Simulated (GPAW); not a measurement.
# VGe2P4 monolayer in an electric field

Wanted: the out-of-plane polarisability of VGe2P4 monolayer.

Main program and level: GPAW 26.7.0; GPAW, PAW setups; layer in a repeated cell with vacuum, relaxation of atoms and in-plane cell, in the first sound run; inputs show where later runs differ.

Most raw output is cut from this account.

## Step 1: Set-up

The cell holds 7 atoms: 4 P, 2 Ge and 1 V. Its edges and angles: a = 3.580 Å, b = 3.580 Å, c = 24.451 Å, α = 90.0°, β = 90.0°, γ = 120.0°. Vacuum lies along c.

## Step 2: Relaxation

The atoms are relaxed first, since the surface dipole, and with it the work function, follows the positions of the outer layers.

Input file run.py:

```python
import json
import numpy as np
from ase import Atoms
from ase.filters import FrechetCellFilter
from ase.optimize import BFGS
from gpaw import GPAW, PW

slab = Atoms(
    ['P', 'Ge', 'P', 'V', 'P', 'Ge', 'P'],
    positions=[
        [0.00000, 0.00000, 8.00000],
        [-0.00000, 2.06691, 8.75357],
        [-0.00000, 2.06691, 10.95357],
        [0.00000, 0.00000, 12.22565],
        [-0.00000, 2.06691, 13.49774],
        [-0.00000, 2.06691, 15.69774],
        [0.00000, 0.00000, 16.45130]],
    cell=[[3.58, 0.0, 0.0], [-1.79, 3.10037, 0.0], [0.0, 0.0, 24.4513]],
    pbc=[True, True, True],
    magmoms=[0.0, 0.0, 0.0, 1.0, 0.0, 0.0, 0.0])

slab.calc = GPAW(mode=PW(600), xc='PBE', kpts={'size': (9, 9, 1), 'gamma': True},
                 occupations={'name': 'fermi-dirac', 'width': 0.05}, nbands='200%',
                 convergence={'density': 1e-05}, maxiter=200,
                 symmetry={'tolerance': 1e-3}, txt='slab.txt')
result = {}
# The in-plane cell is free; stress needs a cell that repeats along all three vectors
path = []
opt = BFGS(FrechetCellFilter(slab, mask=[1, 1, 0, 0, 0, 1]), maxstep=0.2)
opt.attach(lambda: path.append((slab.get_potential_energy(), slab.positions.tolist(), slab.get_forces().tolist())))
result['relaxed'] = bool(opt.run(fmax=0.02, steps=45))
result['path'] = path
result['cell'] = slab.cell.tolist()
print('in-plane lattice', slab.cell.cellpar().round(4)[[0, 1, 5]])
energy = slab.get_potential_energy()
fermi = slab.calc.get_fermi_level()
v = slab.calc.get_electrostatic_potential().mean((0, 1)) - fermi
n = slab.calc.get_pseudo_density().mean((0, 1))
L = slab.cell[2, 2]
z = np.arange(len(v)) * L / len(v)
low, high = slab.positions[:, 2].min(), slab.positions[:, 2].max()
below, above = np.interp([low - 5.8, high + 5.8], z, v)
slopes = [np.interp(x, z, np.gradient(v, z)) for x in (low - 5.8, high + 5.8)]
eps = np.array([[slab.calc.get_eigenvalues(k, s) for k in range(len(slab.calc.get_ibz_k_points()))]
                for s in range(slab.calc.get_number_of_spins())]) - fermi
top, bottom = eps[eps < 0].max(), eps[eps > 0].min()
dipole = slab.get_dipole_moment()[2]
print(f'energy {energy:.4f} eV, Fermi level {fermi:.4f} eV, dipole {dipole:.5f} e A')
print(f'potential 5.8 A off the faces, from the Fermi level: lower {below:.4f} eV, upper {above:.4f} eV')
print(f'slope of the potential there: lower {slopes[0]:.5f}, upper {slopes[1]:.5f} eV/A')
print(f'nearest levels on the mesh: {top:.4f} and {bottom:.4f} eV')
print('magnetic moment', round(slab.get_magnetic_moment(), 3))
result.update(energy=energy, fermi=fermi, dipole=dipole, below=below, above=above, slopes=slopes, edges=[top, bottom],
              z=z.tolist(), v=v.tolist(), n=n.tolist(), positions=slab.positions.tolist(),
              forces=slab.get_forces(apply_constraint=False).tolist(), moments=slab.get_magnetic_moments().tolist())
json.dump(result, open('result.json', 'w'))
```

Run with:

```console
OMP_NUM_THREADS=1 OPENBLAS_NUM_THREADS=1 python run.py
```

Run time: 56 min. Hardware: 1 thread of Arm Neoverse V2, shared host; peak memory 0.88 GiB.

This step gave:

| Property | Result |
| --- | --- |
| dipole along the normal | 0.001675 e·Å |
| levels nearest the Fermi level on the mesh | -0.07212, 0.05345 eV from the Fermi level |
| site moments | 0.001475, 0.005599, -0.03492, 0.7607, -0.03492, 0.005599, 0.001475 μB |
| sum of the site moments | 0.7050 μB |

The electrostatic potential energy of an electron (without an applied field's), less the Fermi level, planar mean oscillates, so the rows of the table below give means over windows of 1.75 Å about each position, cut where the curve ends. Its maxima inside the range that stand out by 2 % of the span (Å: eV): 7.9: -9.80, 9.8: 2.18, 11.5: -5.65, 12.9: -5.65, 14.7: 2.18, 16.5: -9.80. Its minima: 7.5: -13.4, 8.5: -14.4, 10.9: -11.9, 12.2: -11.4, 13.5: -11.9, 16.0: -14.4, 16.9: -13.4.

Table of electrostatic potential energy of an electron (without an applied field's), less the Fermi level, planar mean by z; means over each step:

```
z (Å)  electrostatic potential energy of an electron (without an applied field's), less the Fermi level, planar mean (eV)
 0.88                                                                                                                5.43
 2.62                                                                                                                5.43
 4.38                                                                                                                5.42
 6.12                                                                                                                3.25
 7.88                                                                                                               -11.5
 9.62                                                                                                               -1.50
11.38                                                                                                               -8.73
13.12                                                                                                               -8.55
14.88                                                                                                               -1.71
16.62                                                                                                               -11.3
18.38                                                                                                                3.51
20.12                                                                                                                5.42
21.88                                                                                                                5.43
23.62                                                                                                                5.43
```

Table of pseudo valence density, planar mean by z:

z (Å), pseudo valence density, planar mean (e/Å³) and a bar:
```
      4.0       0.00 
      4.5       0.00 
      5.0       0.00 
      5.5       0.01 
      6.0       0.03 #
      6.5       0.11 ###
      7.0       0.25 #######
      7.5       0.30 ########
      8.0       0.44 ############
      8.5       0.11 ###
      9.0       0.23 ######
      9.5       0.14 ####
     10.0       0.16 ####
     10.5       0.25 #######
     11.0       0.29 ########
     11.5       0.40 ###########
     12.0       1.08 ##############################
     12.5       0.96 ###########################
     13.0       0.39 ###########
     13.5       0.28 ########
     14.0       0.24 #######
     14.5       0.15 ####
     15.0       0.14 ####
     15.5       0.22 ######
     16.0       0.14 ####
     16.5       0.44 ############
     17.0       0.29 ########
     17.5       0.24 #######
     18.0       0.10 ###
     18.5       0.03 #
     19.0       0.01 
     19.5       0.00 
     20.0       0.00 
     20.5       0.00
```

Site moment by atom:

```
atom  site moment (μB)
  P1             0.001
 Ge2             0.006
  P3            -0.035
  V4             0.761
  P5            -0.035
 Ge6             0.006
  P7             0.001
```

The relaxation lowered the energy of the cell by 1.62 eV (energies extrapolated to zero smearing; the optimiser's log prints free energies). The largest force left on a free atom is 0.0038 eV/Å.

## Step 3: Plane waves, PBE

With the geometry fixed, the planar mean of the potential gives the vacuum level on each side.

This step: GPAW, PAW setups; slab in vacuum (GPAW 26.7.0).

The cell differs from the one that the last finished run ended in (c 24.451 → 25.564 Å).

Input file run.py:

```python
import json
import numpy as np
from ase import Atoms
from gpaw import GPAW, PW

slab = Atoms(
    ['P', 'Ge', 'P', 'V', 'P', 'Ge', 'P'],
    positions=[
        [-0.00000, -0.00000, 8.00000],
        [-0.00000, 2.06028, 9.09746],
        [-0.00000, 2.06028, 11.46176],
        [0.00000, 0.00000, 12.78174],
        [-0.00000, 2.06028, 14.10173],
        [-0.00000, 2.06028, 16.46603],
        [-0.00000, 0.00000, 17.56349]],
    cell=[[3.56851, 0.0, 0.0], [-1.78425, 3.09042, 0.0], [0.0, 0.0, 25.5635]],
    pbc=[True, True, False],
    magmoms=[0.0, 0.0, 0.0, 1.0, 0.0, 0.0, 0.0])

slab.calc = GPAW(mode=PW(400), xc='PBE', kpts={'size': (9, 9, 1), 'gamma': True},
                 occupations={'name': 'fermi-dirac', 'width': 0.05}, nbands='200%',
                 convergence={'density': 1e-05}, maxiter=200,
                 poissonsolver={'dipolelayer': 'xy'},
                 symmetry={'tolerance': 1e-3}, txt='slab.txt')
result = {}
energy = slab.get_potential_energy()
fermi = slab.calc.get_fermi_level()
v = slab.calc.get_electrostatic_potential().mean((0, 1)) - fermi
n = slab.calc.get_pseudo_density().mean((0, 1))
L = slab.cell[2, 2]
z = np.arange(len(v)) * L / len(v)
low, high = slab.positions[:, 2].min(), slab.positions[:, 2].max()
below, above = np.interp([low - 5.8, high + 5.8], z, v)
slopes = [np.interp(x, z, np.gradient(v, z)) for x in (low - 5.8, high + 5.8)]
eps = np.array([[slab.calc.get_eigenvalues(k, s) for k in range(len(slab.calc.get_ibz_k_points()))]
                for s in range(slab.calc.get_number_of_spins())]) - fermi
top, bottom = eps[eps < 0].max(), eps[eps > 0].min()
dipole = slab.get_dipole_moment()[2]
print(f'energy {energy:.4f} eV, Fermi level {fermi:.4f} eV, dipole {dipole:.5f} e A')
print(f'potential 5.8 A off the faces, from the Fermi level: lower {below:.4f} eV, upper {above:.4f} eV')
print(f'slope of the potential there: lower {slopes[0]:.5f}, upper {slopes[1]:.5f} eV/A')
print(f'nearest levels on the mesh: {top:.4f} and {bottom:.4f} eV')
print('magnetic moment', round(slab.get_magnetic_moment(), 3))
result.update(energy=energy, fermi=fermi, dipole=dipole, below=below, above=above, slopes=slopes, edges=[top, bottom],
              z=z.tolist(), v=v.tolist(), n=n.tolist(), positions=slab.positions.tolist(),
              forces=slab.get_forces(apply_constraint=False).tolist(), moments=slab.get_magnetic_moments().tolist())
json.dump(result, open('result.json', 'w'))
```

It took 2.7 min on 1 thread; peak memory 0.33 GiB.

Numbers from this step:

- dipole along the normal: 0.001416 e·Å
- levels nearest the Fermi level on the mesh: -0.07292, 0.05424 eV from the Fermi level
- upper work function: 5.434 eV
- lower work function: 5.430 eV
- site moments: 0.001476, 0.005596, -0.03486, 0.7592, -0.03486, 0.005596, 0.001476 μB
- sum of the site moments: 0.7036 μB

The electrostatic potential energy of an electron (without an applied field's), less the Fermi level, planar mean oscillates, so the rows of the table below give means over windows of 1.81 Å about each position, cut where the curve ends. Its maxima inside the range that stand out by 2 % of the span (Å: eV): 8.5: -9.78, 10.3: 2.18, 12.1: -5.67, 13.4: -5.67, 15.2: 2.18, 17.0: -9.78. Its minima: 8.1: -13.3, 9.1: -14.4, 11.5: -11.9, 12.8: -11.5, 14.1: -11.9, 16.5: -14.4, 17.5: -13.3.

Table of electrostatic potential energy of an electron (without an applied field's), less the Fermi level, planar mean by z; means over each step:

```
z (Å)  electrostatic potential energy of an electron (without an applied field's), less the Fermi level, planar mean (eV)
 0.91                                                                                                                5.43
 2.71                                                                                                                5.43
 4.52                                                                                                                5.43
 6.33                                                                                                                4.54
 8.14                                                                                                               -9.49
 9.95                                                                                                               -2.99
11.76                                                                                                               -7.95
13.57                                                                                                               -8.91
15.38                                                                                                               -1.75
17.20                                                                                                               -11.1
19.00                                                                                                                3.78
20.81                                                                                                                5.42
22.62                                                                                                                5.43
24.43                                                                                                                5.43
```

Table of pseudo valence density, planar mean by z:

```
z (Å)  pseudo valence density, planar mean (e/Å³)
  4.5                                      8.0e-5
  5.0                                      3.4e-4
  5.5                                     0.00143
  6.0                                     0.00619
  6.5                                      0.0268
  7.0                                      0.0995
  7.5                                       0.237
  8.0                                       0.293
  8.5                                       0.439
  9.0                                       0.148
  9.5                                       0.214
 10.0                                       0.144
 10.5                                       0.148
 11.0                                       0.239
 11.5                                       0.280
 12.0                                       0.390
 12.5                                       0.958
 13.0                                        1.10
 13.5                                       0.405
 14.0                                       0.296
 14.5                                       0.250
 15.0                                       0.158
 15.5                                       0.138
 16.0                                       0.229
 16.5                                       0.117
 17.0                                       0.433
 17.5                                       0.305
 18.0                                       0.248
 18.5                                       0.115
 19.0                                      0.0315
 19.5                                     0.00759
 20.0                                     0.00172
 20.5                                      4.0e-4
 21.0                                      9.7e-5
```

The potential is flat to 1.1e-4 eV/Å where it is read, so the vacuum is wide enough.

## Step 4: Field on

A uniform field along the normal polarises the slab; the atoms stay fixed, so this is the electronic response alone.

Changes to run.py since step 3:

```diff
@@ -4,2 +4,3 @@
 from gpaw import GPAW, PW
+from gpaw.external import ConstantElectricField
 
@@ -23,2 +24,3 @@
                  poissonsolver={'dipolelayer': 'xy'},
+                 external=ConstantElectricField(-0.2, [0, 0, 1]),
                  symmetry={'tolerance': 1e-3}, txt='slab.txt')
```

Run time: 10 min. Hardware: 1 thread; peak memory 0.6 GiB.

This step gave:

* dipole along the normal: -0.1418 e·Å
* levels nearest the Fermi level on the mesh: -0.07339, 0.05491 eV from the Fermi level
* site moments: 0.001452, 0.005681, -0.03485, 0.7589, -0.03487, 0.005492, 0.001473 μB
* sum of the site moments: 0.7032 μB
* potential below the slab, the applied field's own ramp left out: 4.271 eV from the Fermi level
* potential above the slab, the applied field's own ramp left out: 6.598 eV from the Fermi level

The electrostatic potential energy of an electron (without an applied field's), less the Fermi level, planar mean oscillates, so the rows of the table below give means over windows of 1.81 Å about each position, cut where the curve ends. Its maxima inside the range that stand out by 2 % of the span (Å: eV): 8.5: -10.6, 10.3: 1.70, 12.1: -5.80, 13.4: -5.55, 15.2: 2.65, 17.0: -8.96, 24.2: 6.60. Its minima: 8.1: -14.2, 9.1: -15.1, 11.5: -12.1, 12.8: -11.5, 14.1: -11.6, 16.5: -13.7, 17.5: -12.4.

Electrostatic potential energy of an electron (without an applied field's), less the Fermi level, planar mean against z; means over each step:

z (Å), electrostatic potential energy of an electron (without an applied field's), less the Fermi level, planar mean (eV) and a bar from the least value:
```
     0.91        4.4 ##########################
     2.71        4.3 ##########################
     4.52        4.3 ##########################
     6.33        3.4 ########################
     8.14      -10.4 
     9.95       -3.5 ############
    11.76       -8.2 ####
    13.57       -8.7 ###
    15.38       -1.2 ################
    17.20      -10.2 
    19.00        4.9 ###########################
    20.81        6.6 ##############################
    22.62        6.6 ##############################
    24.43        6.6 ##############################
```

The dipole is now -0.142 e Å, against 0.0014 in the run without a field.

(Part 1 of 2 ends here.)

[Logs are printed without paths, hosts, clocks, repeated set-up lines and the standing remarks that a program may print on its own settings, such as how far it seeks lower states.]

[Hosts, paths, dates, database ids (printed as entryN), source tags and the programs' standing remarks are cut or masked in the printed files.]
